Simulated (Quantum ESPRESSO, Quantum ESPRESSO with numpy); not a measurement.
# AlN: Seebeck coefficient, 900 K against p-type doping, fitted and tested on a withheld row

The structure was built from a prototype and need not be the compound's stable phase.

System: AlN, 1 Al and 1 N in the cell, space group Fm-3m. Cell as run: a = 2.863, b = 2.863, c = 2.863 Å, angles 60.0, 60.0, 60.0°, 2 atoms. From the study “Band extrema and thermoelectric coefficients of AlN”.

Method: DFT PBEsol, scalar-relativistic, plane waves, GBRV ultrasoft pseudopotentials (Quantum ESPRESSO 7.5). Settings shared by all rows: cutoff 45 Ry. Semilocal functionals usually give gaps that are too small, and light masses that are too light along with them. Without spin–orbit coupling the valence top is threefold; the coupling would split off one band and change the heavy-hole masses.

Mean of the diagonal.

Computed values, one withheld:

```
p-type doping (cm⁻³)  Seebeck coefficient, 900 K (μV/K)
            1.000e17                              990.7
            1.000e18                              792.3
            3.000e18                              697.7
            1.000e19                              594.0
            3.000e19                              499.4
            1.000e20                              396.1
            3.000e20                              302.8
            1.000e21                                  ?
```

**Question.** What Seebeck coefficient, 900 K should the row at p-type doping = 1.000e21 cm⁻³ hold? Fit a suitable law to the other rows.

**Law.** For a non-degenerate semiconductor the Seebeck coefficient moves by (k/e) ln 10 = 198 μV/K for each decade of carriers, a straight line in log10 n. Only rows with |S| over 200 μV/K (a picked bound, near the onset of degeneracy) and past any maximum of |S| are used. In symbols, S = c0 + c1 log10 n, with Seebeck coefficient, 900 K in μV/K.

**Fit.** Least squares on 7 rows: the means are 18.9187 for log10 n and 610.429 for the value; the sums about the means are Sxx = 8.63634 and Sxy = -1709.71. So c1 = Sxy/Sxx = -197.968 and c0 = 610.429 − c1 × 18.9187 = 4355.72.

```
p-type doping (cm⁻³)  log10 n  computed     fit  computed − fit
            1.000e17       17     990.7  990.26            0.44
            1.000e18       18     792.3  792.30            0.00
            3.000e18   18.477     697.7  697.87           -0.17
            1.000e19       19     594.0  594.33           -0.33
            3.000e19   19.477     499.4  499.90           -0.50
            1.000e20       20     396.1  396.36           -0.26
            3.000e20   20.477     302.8  301.93            0.87
```

The slope is -198 μV/K a decade, 100 % of the non-degenerate 198.

**Prediction.** At p-type doping = 1.000e21 cm⁻³, log10 n = 21, so the law predicts 198.39 μV/K. The computed value is 204.3 μV/K, 5.91 above the prediction (3.0 % of it). The row lies beyond the fitted rows, so this is an extrapolation. The miss is 13 times the rms residual of the fit, 0.45.

Measured cost of this study's runs, whether or not they are used above (Quantum ESPRESSO's pw.x, PBEsol, AlN, 2 atoms, cutoff 45 Ry), all on 8 MPI ranks of Arm Neoverse V1, shared host:

| run | k-mesh | dense mesh | runs | wall time |
| --- | --- | --- | --- | --- |
| SCF | 8×8×8 | – | 2 | 1.4 to 1.5 s each |
| cell relaxation | 8×8×8 | – | 1 | 3.2 s |
| states at fixed density | 18×18×18 | 18×18×18 | 1 | 2.6 s |
| bands at fixed density | – | – | 2 | 1.4 to 2.1 s each |

Each time is that of one step. Some steps read the files of earlier runs, which need not all be listed here.

[Launcher and loader lines and one remark on files are left out of these logs.]

[Logs are printed without paths, hosts, clocks, repeated set-up lines and the standing remarks that a program may print on its own settings, such as how far it seeks lower states.]

[Hosts, paths, dates, database ids (printed as entryN), source tags and the programs' standing remarks are cut or masked in the printed files.]
